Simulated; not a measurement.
# linear Ca chain: one bond drawn out

Aim: how does the conductance of a linear Ca chain fall as one bond is opened?

Method: DFT PBE, plane waves, PAW; relaxation of a chain's period, in the first sound run; inputs show where later runs differ.

## 1. Set-up

The cell holds 1 atom: 1 Ca. Cell: a = 12.000 Å, b = 12.000 Å, c = 3.274 Å, α = 90.0°, β = 90.0°, γ = 90.0°. Vacuum lies along a and b. The structure's axis is c.

## 2. Relaxing the period

Band widths follow the bond lengths, so the chain is relaxed first. The atoms and the third cell vector are free; the box across stays fixed as vacuum. Moments are seeded so that a magnetic state can form if it lies lower. A Fermi-Dirac smearing is set since the result may be a metal. The pressure printed is a third of the stress's trace over the whole box, vacuum included; only the stress along the axis is relaxed.

input.yaml

```yaml
crystal:
  lattice:
    - [12.0, 0.0, 0.0]
    - [0.0, 12.0, 0.0]
    - [0.0, 0.0, 3.2736]
  atoms:
    - { symbol: Ca, position: [0.5, 0.5, 0.0], spin: 0.5 }
magnetization:
  spin_polarized: true
kpoints:
  mp_grid: { grid: [1, 1, 25] }
scf:
  occupations: { method: fermi_dirac, width: 0.05 }
hamiltonian:
  xc: pbe
relax:
  cell: { fix: [a, b, alpha, beta, gamma] }
  max_steps: 60
```

Launch:

```console
> dft run input.yaml --threads 8 --pin off --max-ram 16384MiB --backend cpu --events-out ev --progress --plain --runs-dir out
```

Numbers of over 12 decimals in the logs are rounded to 6 here.

Log:

```text
Engine: dft, aarch64-unknown-linux-gnu
Pseudopotentials: kind: paw
Pseudopotential: Ca, paw, valence charge 10, recommended cutoff 420 eV (normal), Ca.paw
Functional definition: PBE
  parameter kappa = 0.804
  parameter beta = 0.066725
  exchange = pbe_x(kappa = kappa, mu = beta*pi^2/3)
  correlation = pbe_c(beta = beta)
Crystal: 1 atoms, lattice volume = 471.398 Å³
Basis set: ecut = 420 eV, 9267 PW (Γ), exchange–correlation on 162×162×48 points (8 copies of the dense FFT grid, shifted against one another)
Bands: 10, of which v1, the nominal top of the filled ones, is band 5 counted from 1 (4 counted from 0)
Symmetry: 16 space group operations
Space group: P4/mmm (ITA 123), of the structure as read, at distance tolerance 7.8e-5 Å
Magnetic group: BNS 123.339 (UNI 999), of the structure as read, at distance tolerance 7.8e-5 Å
k-points: 13 of 25
Non-local potential: Ca, projectors of the file, l = 0: 3, l = 1: 2, l = 2: 2
PAW form: soft (Blöchl's): semilocal exchange-correlation on the pseudo side does not see the compensation charge
PAW one-centre angular grid: Ca, 110 points (default); XC on 64 Gauss nodes
Initial density: superposition of atomic densities (neutral atoms: chi_scale 0, normalization atom)
Starting moments: Σ|m| = 0.5 μB on 1 of 1 site
Initial wavefunctions: pseudopotential atomic-orbital guess
Functional: x = pbe(κ = 0.804, μ = 0.219515), c = pbe(β = 0.066725)
SCF iter   1: F=—  HF=-1815.257736 eV  |F-HF|=—  |Δ(HF+E_count)|=         —  Δρ=6.11e-3 (↑4.69e-3 ↓6.11e-3)  dr2=1.03e0  dr2_m=5.66e-2  M=0.477 μB ∫|m|=0.477 μB  β_m=0.30  ethr=3.10e-3  ⟨swp⟩=9.7  Hψ=2704  notcnv=0
preconditioner: auto → LDOS  [metal: Δε(μ)=0.063 eV  Ē_g=2.104 eV  σ=0.050 eV  W_gap=0.30  n_scr=20 (ndim 8)  ℏωp=2.4 eV  f_vac=0.716  D(μ)=3.46/eV (n_scr^D=12)]
spin=Collinear: LDOS preconditioning applied to the charge; magnetization (m = ρ↑ − ρ↓) channel mixes plain (no charge-response kernel on spin).
SCF iter   2: F=—  HF=-1815.181151 eV  |F-HF|=—  |Δ(HF+E_count)|=   7.66e-2  Δρ=4.61e-3 (↑3.67e-3 ↓4.61e-3)  dr2=6.86e-1  dr2_m=3.03e-2  M=0.479 μB ∫|m|=0.479 μB  β_m=0.30  ethr=3.10e-3  ⟨swp⟩=1.7  Hψ=506  notcnv=0
SCF iter   3: F=—  HF=-1814.971707 eV  |F-HF|=—  |Δ(HF+E_count)|=   2.09e-1  Δρ=2.63e-3 (↑2.55e-3 ↓2.63e-3)  dr2=3.69e-2  dr2_m=2.15e-2  M=0.460 μB ∫|m|=0.461 μB  β_m=0.30  ethr=3.10e-3  ⟨swp⟩=2.9  Hψ=456  notcnv=0
SCF iter   4: F=—  HF=-1815.018487 eV  |F-HF|=—  |Δ(HF+E_count)|=   4.68e-2  Δρ=1.84e-3 (↑1.72e-3 ↓1.84e-3)  dr2=1.64e-2  dr2_m=1.15e-2  M=0.464 μB ∫|m|=0.465 μB  β_m=0.30  ethr=3.69e-4  ⟨swp⟩=2.0  Hψ=433  notcnv=0
SCF iter   5: F=—  HF=-1815.031874 eV  |F-HF|=—  |Δ(HF+E_count)|=   1.34e-2  Δρ=1.31e-3 (↑1.27e-3 ↓1.31e-3)  dr2=1.03e-3  dr2_m=6.91e-3  M=0.461 μB ∫|m|=0.462 μB  β_m=0.30  ethr=1.64e-4  ⟨swp⟩=2.9  Hψ=447  notcnv=0
SCF iter   6: F=—  HF=-1815.036464 eV  |F-HF|=—  |Δ(HF+E_count)|=   4.59e-3  Δρ=9.31e-4 (↑8.41e-4 ↓9.31e-4)  dr2=6.31e-4  dr2_m=3.32e-3  M=0.468 μB ∫|m|=0.468 μB  β_m=1.00  ethr=1.03e-5  ⟨swp⟩=2.1  Hψ=369  notcnv=0
SCF iter   7: F=—  HF=-1815.040513 eV  |F-HF|=—  |Δ(HF+E_count)|=   4.05e-3  Δρ=1.01e-4 (↑1.01e-4 ↓9.59e-5)  dr2=3.73e-5  dr2_m=2.02e-5  M=0.475 μB ∫|m|=0.476 μB  β_m=0.30  ethr=6.31e-6  ⟨swp⟩=2.6  Hψ=517  notcnv=0
SCF iter   8: F=—  HF=-1815.040787 eV  |F-HF|=—  |Δ(HF+E_count)|=   2.74e-4  Δρ=6.19e-5 (↑6.15e-5 ↓6.19e-5)  dr2=1.39e-5  dr2_m=1.14e-5  M=0.476 μB ∫|m|=0.476 μB  β_m=1.00  ethr=3.73e-7  ⟨swp⟩=2.9  Hψ=426  notcnv=0
SCF iter   9: F=—  HF=-1815.040922 eV  |F-HF|=—  |Δ(HF+E_count)|=   1.35e-4  Δρ=1.82e-5 (↑1.07e-5 ↓1.82e-5)  dr2=1.41e-6  dr2_m=5.68e-7  M=0.477 μB ∫|m|=0.478 μB  β_m=0.30  ethr=1.39e-7  ⟨swp⟩=2.6  Hψ=444  notcnv=0
SCF iter  10: F=—  HF=-1815.040934 eV  |F-HF|=—  |Δ(HF+E_count)|=   1.18e-5  Δρ=1.53e-5 (↑9.97e-6 ↓1.53e-5)  dr2=8.77e-7  dr2_m=5.02e-7  M=0.477 μB ∫|m|=0.478 μB  β_m=0.30  ethr=1.41e-8  ⟨swp⟩=2.4  Hψ=414  notcnv=0
Mixer restart at iter 10: flushing history
spin-set hold released at iteration 10 (site moments contracting): the magnetisation degrees of freedom join the quasi-Newton model from the next iteration; the mixer history was flushed
SCF iter  11: F=—  HF=-1815.040941 eV  |F-HF|=—  |Δ(HF+E_count)|=   6.83e-6  Δρ=1.22e-5 (↑9.53e-6 ↓1.22e-5)  dr2=8.61e-7  dr2_m=3.85e-7  M=0.477 μB ∫|m|=0.478 μB  β_m=0.65  ethr=8.77e-9  ⟨swp⟩=2.5  Hψ=406  notcnv=0
SCF iter  12: F=—  HF=-1815.040954 eV  |F-HF|=—  |Δ(HF+E_count)|=   1.30e-5  Δρ=3.86e-6 (↑3.86e-6 ↓3.54e-6)  dr2=5.36e-7  dr2_m=2.68e-8  M=0.477 μB ∫|m|=0.478 μB  β_m=0.82  ethr=8.61e-9  ⟨swp⟩=2.2  Hψ=456  notcnv=0
SCF iter  13: F=—  HF=-1815.040954 eV  |F-HF|=—  |Δ(HF+E_count)|=   2.74e-7  Δρ=2.07e-6 (↑1.16e-6 ↓2.07e-6)  dr2=1.09e-7  dr2_m=6.05e-9  M=0.477 μB ∫|m|=0.478 μB  β_m=0.91  ethr=5.36e-9  ⟨swp⟩=1.7  Hψ=285  notcnv=0
SCF iter  14: F=—  HF=-1815.040954 eV  |F-HF|=—  |Δ(HF+E_count)|=   1.67e-7  Δρ=8.51e-7 (↑8.51e-7 ↓6.16e-7)  dr2=1.57e-9  dr2_m=2.12e-9  M=0.477 μB ∫|m|=0.478 μB  β_m=0.96  ethr=1.00e-9  ⟨swp⟩=3.8  Hψ=663  notcnv=0
SCF iter  15: F=—  HF=-1815.040954 eV  |F-HF|=—  |Δ(HF+E_count)|=   1.79e-8  Δρ=3.42e-7 (↑3.42e-7 ↓2.32e-7)  dr2=6.27e-10  dr2_m=2.99e-10  M=0.477 μB ∫|m|=0.478 μB  β_m=0.98  ethr=1.57e-11  ⟨swp⟩=3.5  Hψ=623  notcnv=0
SCF iter  16: F=-1815.040954 eV  HF=-1815.040954 eV  |F-HF|=1.03e-10  |Δ(HF+E_count)|=   3.19e-9  Δρ=7.70e-8 (↑6.33e-8 ↓7.70e-8)  dr2=3.25e-11  dr2_m=1.61e-11  M=0.477 μB ∫|m|=0.478 μB  ethr=6.27e-12  ⟨swp⟩=3.0  Hψ=534  notcnv=0
SCF 1 converged in 16 iterations: F = -1815.040954 eV  dr2 = 3.25e-11
  greatest PAW one-centre occupation: 0.996 electrons in one spin orbital (limit 2), on the Ca atom at site 0 (counted from 0), in its partial waves of l = 0
relax step   1: F+E_penalty+E_count = -1815.04095427 eV  Δ(F+E_penalty+E_count) = +0.000e0 eV  max|allowed force component| = 0.000e0 eV/Å  Δτ_max = 0.0000 Å  P = +0.307 GPa  Ω = 471.398 Å³  fix = [a, b, alpha, beta, gamma]  reactions: a -0.003, b -0.003 GPa  (16 SCF iters, dr2 threshold 1.00e-7 eV, accepted)
Crystal: 1 atoms, lattice volume = 484.378 Å³
Basis set: ecut = 420 eV, 9451 PW (Γ), exchange–correlation on 162×162×48 points (8 copies of the dense FFT grid, shifted against one another)
Initial density: handed on by an earlier stage of this run
Starting moments: Σ|m| = 0.5 μB on 1 of 1 site; this step starts from the density that it was given
Initial wavefunctions: those handed on with the density
iter 1 solved again at ethr=8.10e-5 eV; its pass at ethr=3.10e-3 eV (dr2=8.10e-3 eV) is discarded
[...]
SCF iter  10: F=-1815.197635 eV  HF=-1815.197635 eV  |F-HF|=4.52e-11  |Δ(HF+E_count)|=   1.11e-9  Δρ=7.07e-8 (↑7.07e-8 ↓4.25e-8)  dr2=5.01e-11  dr2_m=8.57e-12  M=0.301 μB ∫|m|=0.302 μB  ethr=1.19e-12  ⟨swp⟩=1.0  Hψ=862  notcnv=0
SCF 3 converged in 10 iterations: F = -1815.197635 eV  dr2 = 5.01e-11
relax step   3: F+E_penalty+E_count = -1815.19763492 eV  Δ(F+E_penalty+E_count) = -9.012e-2 eV  max|allowed force component| = 0.000e0 eV/Å  Δτ_max = 0.0000 Å  P = +0.165 GPa  Ω = 507.359 Å³  energy of the carried Pulay correction = -1.137e-4 eV  fix = [a, b, alpha, beta, gamma]  reactions: a -0.003, b -0.003 GPa  (10 SCF iters, dr2 threshold 1.00e-7 eV, accepted)
[...]
relax step   4: F+E_penalty+E_count = -1815.25489180 eV  Δ(F+E_penalty+E_count) = -5.726e-2 eV  max|allowed force component| = 0.000e0 eV/Å  Δτ_max = 0.0000 Å  P = +0.090 GPa  Ω = 530.929 Å³  energy of the carried Pulay correction = -1.829e-4 eV  fix = [a, b, alpha, beta, gamma]  reactions: a -0.003, b -0.003 GPa  (11 SCF iters, dr2 threshold 1.00e-7 eV, accepted)
[...]
relax step   5: F+E_penalty+E_count = -1815.27993834 eV  Δ(F+E_penalty+E_count) = -2.505e-2 eV  max|allowed force component| = 0.000e0 eV/Å  Δτ_max = 0.0000 Å  P = +0.025 GPa  Ω = 554.499 Å³  energy of the carried Pulay correction = -2.483e-4 eV  fix = [a, b, alpha, beta, gamma]  reactions: a -0.004, b -0.004 GPa  (13 SCF iters, dr2 threshold 1.00e-7 eV, accepted)
[...]
relax step   6: F+E_penalty+E_count = -1815.28324228 eV  Δ(F+E_penalty+E_count) = -3.304e-3 eV  max|allowed force component| = 0.000e0 eV/Å  Δτ_max = 0.0000 Å  P = +0.004 GPa  Ω = 564.572 Å³  energy of the carried Pulay correction = -2.751e-4 eV  fix = [a, b, alpha, beta, gamma]  reactions: a -0.005, b -0.005 GPa  (11 SCF iters, dr2 threshold 1.76e-8 eV, accepted)
[...]
relax step   7: F+E_penalty+E_count = -1815.28350526 eV  Δ(F+E_penalty+E_count) = -2.630e-4 eV  max|allowed force component| = 0.000e0 eV/Å  Δτ_max = 0.0000 Å  P = -0.003 GPa  Ω = 568.328 Å³  energy of the carried Pulay correction = -2.850e-4 eV  fix = [a, b, alpha, beta, gamma]  reactions: a -0.005, b -0.005 GPa  (10 SCF iters, accepted)
Basis set: ecut = 420 eV, 11141 PW (Γ), exchange–correlation on 162×162×54 points (8 copies of the dense FFT grid, shifted against one another)
Initial wavefunctions: pseudopotential atomic-orbital guess (no wavefunctions were taken with the density)
iter 1 solved again at ethr=2.85e-6 eV; its pass at ethr=3.10e-3 eV (dr2=2.85e-4 eV) is discarded
SCF iter   1: F=—  HF=-1815.286136 eV  |F-HF|=—  |Δ(HF+E_count)|=         —  Δρ=4.00e-5 (↑4.00e-5 ↓4.00e-5)  dr2=8.83e-6  dr2_m=2.90e-12  M=-0.000 μB ∫|m|=0.000 μB  β_m=0.30  ethr=2.85e-6  ⟨swp⟩=3.2  Hψ=3486  notcnv=0
preconditioner: auto → Resta (q_TF=auto, 1.391 Å⁻¹)  ε∞=2.3  [insulator: Δε(μ)=0.198 eV  Ē_g=1.961 eV  σ=0.050 eV  W_gap=0.66  n_scr=20 (ndim 8)  ℏωp=2.2 eV  f_vac=0.733  D(μ)=1.62/eV (n_scr^D=4)  ε∞_Penn≈2.3  vacuum switching on, ρ_ref=2.8e-4 e/Å³]
spin=Collinear: Resta preconditioning applied to the charge; magnetization (m = ρ↑ − ρ↓) channel mixes plain (no charge-response kernel on spin).
SCF iter   2: F=—  HF=-1815.286142 eV  |F-HF|=—  |Δ(HF+E_count)|=   5.71e-6  Δρ=2.78e-5 (↑2.78e-5 ↓2.78e-5)  dr2=3.93e-6  dr2_m=1.74e-12  M=-0.000 μB ∫|m|=0.000 μB  β_m=0.59  ethr=8.83e-8  ⟨swp⟩=1.5  Hψ=289  notcnv=0
SCF iter   3: F=—  HF=-1815.286151 eV  |F-HF|=—  |Δ(HF+E_count)|=   8.82e-6  Δρ=2.79e-6 (↑2.79e-6 ↓2.79e-6)  dr2=4.78e-8  dr2_m=1.85e-12  M=-0.000 μB ∫|m|=0.000 μB  β_m=0.65  ethr=3.93e-8  ⟨swp⟩=2.8  Hψ=443  notcnv=0
SCF iter   4: F=—  HF=-1815.286228 eV  |F-HF|=—  |Δ(HF+E_count)|=   7.75e-5  Δρ=5.46e-7 (↑5.42e-7 ↓5.46e-7)  dr2=8.08e-9  dr2_m=1.06e-12  M=-0.000 μB ∫|m|=0.000 μB  β_m=0.81  ethr=4.78e-10  ⟨swp⟩=2.3  Hψ=358  notcnv=0
SCF iter   5: F=—  HF=-1815.286228 eV  |F-HF|=—  |Δ(HF+E_count)|=   9.64e-9  Δρ=1.82e-7 (↑1.69e-7 ↓1.82e-7)  dr2=1.03e-9  dr2_m=6.88e-13  M=-0.000 μB ∫|m|=0.000 μB  β_m=0.90  ethr=8.08e-11  ⟨swp⟩=2.1  Hψ=319  notcnv=0
SCF iter   6: F=—  HF=-1815.286228 eV  |F-HF|=—  |Δ(HF+E_count)|=  9.44e-10  Δρ=2.26e-8 (↑1.66e-8 ↓2.26e-8)  dr2=1.17e-11  dr2_m=5.15e-13  M=-0.000 μB ∫|m|=0.000 μB  β_m=0.95  ethr=1.03e-11  ⟨swp⟩=2.2  Hψ=355  notcnv=0
SCF iter   7: F=-1815.286228 eV  HF=-1815.286228 eV  |F-HF|=2.06e-10  |Δ(HF+E_count)|=   4.32e-7  Δρ=1.57e-8 (↑1.43e-8 ↓1.57e-8)  dr2=3.71e-12  dr2_m=4.30e-13  M=-0.000 μB ∫|m|=0.000 μB  ethr=1.00e-12  ⟨swp⟩=8.5  Hψ=1196  notcnv=0
the starting moments were not kept: the SCF closed with an absolute magnetisation of 4.0e-5 μB, where they sum to 0.5 μB in size (1 site). That is at most 0.1 of that sum.
SCF 8 converged in 7 iterations: F = -1815.286228 eV  dr2 = 3.71e-12
relax step   8: F+E_penalty+E_count = -1815.28622790 eV  Δ(F+E_penalty+E_count) = -2.723e-3 eV  max|allowed force component| = 0.000e0 eV/Å  Δτ_max = 0.0000 Å  P = +0.005 GPa  Ω = 568.328 Å³  fix = [a, b, alpha, beta, gamma]  reactions: a -0.004, b -0.004 GPa  stress off target by 2.31e-2 GPa on what of the cell is left free  SCF on the basis re-selected at this cell (its energy is not comparable with the rows above)  (7 SCF iters)
basis re-selected at this cell: Δ(F+E_penalty+E_count) = -2.723e-3 eV, ΔP = +0.008 GPa vs the last step (what re-selecting the basis moved, of the pressure what is left beyond the Pulay correction that the steps carried, after the strain that the cell walked since its last selection, with what the two solves' SCF thresholds leave and, on support functions, any second-order correction that the steps lacked; it is no measure of the basis error at this ecutwfc). The dense FFT grid was sized anew with the basis: this SCF ran on 81×81×27 points, the steps before it on 81×81×24, so part of this shift can come from that change (see relax.cell in the input reference). [rest of the remark cut]
SCF converged after 7 iterations
Magnetization: -0.0000 μB (5.0000 up, 5.0000 down)
Absolute magnetization: 0.0000 μB (∫|ρ↑−ρ↓|, with the PAW one-centre terms)
Spin contamination: 0.0000 ħ² per cell (⟨S²⟩ above its minimum at these occupations)
Per-site moments (μB) at R_I (Å): [(-1.518654663296339e-6, 1.628024)]
Free energy (F): -1815.286228 eV
Harris-Foulkes:  -1815.286228 eV  (|F-HF|=2.06e-10)
Internal energy: -1815.269435 eV  (E = F + TS)
E sigma→0 (E₀):  -1815.277832 eV
Entropy (-TS):   -0.016792 eV (-16.792 meV/atom)
Fermi energy:    -1.581488 eV
--- Per-component energies (eV) ---
  E_band       = -257.791798
  E_kinetic    = 271.992686
  E_local      = -1726.215175  (includes V_loc(G=0)·N_el)
  E_nonlocal   = 63.692948
  E_hartree    = 681.773778
  E_xc         = -133.703720
  E_vxc        = -166.431206  (∫ρ·V_xc dr)
  E_paw        = -858.084940  (= ΣΔE_a)
  E_vpaw       = -64.378529  (= ΣTr[D̂ρ^β])
  E_aug_tail   = -0.000006  (compensation charges beyond the density's cutoff)
  E_ewald      = -114.725007
  E_smearing   = -0.016792  (= −TS)
  E_closure    = 0.000000  (closes the sum)
  Σ components = -1815.286228   (vs F -1815.286228, Δ=0.00e0)
--- Forces (eV/Å), atoms counted from 1 ---
  atom   1  Ca     0.00000000    -0.00000000     0.00000000
  max |Σ_I F_I| component: 1.14e-28 eV/Å
--- Stress (GPa, compression-positive) ---
       -0.003644       0.000000       0.000000
        0.000000      -0.003644       0.000000
        0.000000       0.000000       0.023077
  P = ⅓ Tr σ = 0.0053 GPa (0.053 kbar)
--- Relaxed structure (7 steps of the walk, 7 accepted, 1 SCFs on fresh bases) ---
  F+E_penalty+E_count = -1815.28622790 eV   max|allowed force component| = 0.000e0 eV/Å   (the final SCF, on the basis selected at the relaxed cell)
  cell:  # Å, volume = 568.3284 Å³
    - [12.0, 0.0, 0.0]
    - [0.0, 12.0, 0.0]
    - [0.0, 0.0, 3.946725]
  atoms:
    - { symbol: Ca, position: [0.5, 0.5, 0.0] }
```

The job ended after 15 s (8 threads of Arm Neoverse V1, shared host; peak memory 0.81 GiB).

Relaxation path:

```
step  energy less that of the first step (eV)  largest force component (eV/Å)  pressure (GPa)  volume (Å³)
   1                                   0.0000                          0.0000            0.31       471.40
   2                                  -0.0666                          0.0000            0.25       484.38
   3                                  -0.1567                          0.0000            0.16       507.36
   4                                  -0.2139                          0.0000            0.09       530.93
   5                                  -0.2390                          0.0000            0.03       554.50
   6                                  -0.2423                          0.0000            0.00       564.57
   7                                  -0.2426                          0.0000            0.00       568.33
  8*                                  -0.2453                          0.0000            0.01       568.33
```

Relaxation steps marked * repeat the geometry before them on a plane-wave basis chosen anew for their cell, so energy and pressure can jump there.

```
cell as run  before  after   change
      c (Å)   3.274  3.947  +20.6 %
```

The relaxed structure:

```cif
data_structure
_symmetry_space_group_name_H-M 'P 1'
_symmetry_Int_Tables_number 1
_cell_length_a 12.0000
_cell_length_b 12.0000
_cell_length_c 3.9467
_cell_angle_alpha 90.000
_cell_angle_beta 90.000
_cell_angle_gamma 90.000
_cell_volume 568.33
loop_
_atom_site_label
_atom_site_type_symbol
_atom_site_fract_x
_atom_site_fract_y
_atom_site_fract_z
_atom_site_occupancy
Ca1 Ca 0.50000 0.50000 0.00000 1
```

This step gave:

| Property | Result |
| --- | --- |
| energy at zero smearing | -1815.2778 eV |
| cell length along the wire | 3.947 Å |

The cell's length comes to 3.947 Å with no moment. That is +21 % against the start, more than a small adjustment.

The cell grew by 20.6 % in its periodic edges.

[end of part 1 of 4]

[Logs are printed without paths, hosts, clocks, repeated set-up lines and the standing remarks that a program may print on its own settings, such as how far it seeks lower states.]

[Hosts, paths, dates, database ids (printed as entryN), source tags and the programs' standing remarks are cut or masked in the printed files.]
